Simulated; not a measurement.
Computed results, one entry a study.

## Gap series from Tc(0001) / 4.75 Å vacuum / Tc(0001)

The cell holds 24 atoms: 24 Tc. Its edges and angles: a = 2.740 Å, b = 2.740 Å, c = 67.128 Å, α = 90.0°, β = 90.0°, γ = 120.0°. It derives from Tc. Regions: left lead, 12 atoms (12 Tc); right lead, 12 atoms (12 Tc). Vacuum lies along c.

| Property | Result |
| --- | --- |
| method | plane-wave DFT, LDA, PAW files; density and current solved under bias between two reservoirs (Landauer), atoms on ideal sites |
| program | unnamed code |
| settings of one run | cutoff 500 eV, 8×8×1 k-mesh, Fermi-Dirac occupations, smearing width 0.1 eV, left face Tc(0001), right face Tc(0001), gap 4.75 A, plane to plane, PAW set dft |
| cost | 3 runs, 28 min in all on 4 threads of Arm Neoverse V1, shared host (the runs of this entry) |
| notes | The program’s warnings: xc potential rough in thin density. That is far under a work function; overlap of the surface potentials can’t be assumed to explain it, and resonant states of the two faces may carry the current. |
| I/V at 0.6 V, gap 3.25 Å | 0.4215 G0 per cell |
| I/V at 0.6 V, gap 4.75 Å | 0.08854 G0 per cell |
| I/V at 0.6 V, gap 6.5 Å | 0.01203 G0 per cell |
| decay constant β over all gaps | 1.10 Å⁻¹ |
| decay constant β between the two widest gaps | 1.14 Å⁻¹ |
| apparent barrier ħ²β²/8m from the widest gaps | 1.24 eV |

Between the two widest gaps the current (at 0.6 V) falls by a factor of 3.1 per ångström (β = 1.1 Å⁻¹), an apparent barrier of 1.2 eV. The gaps are counted from plane to plane of nuclei.

[Hosts, paths, dates, database ids (printed as entryN), source tags and the programs' standing remarks are cut or masked in the printed files.]
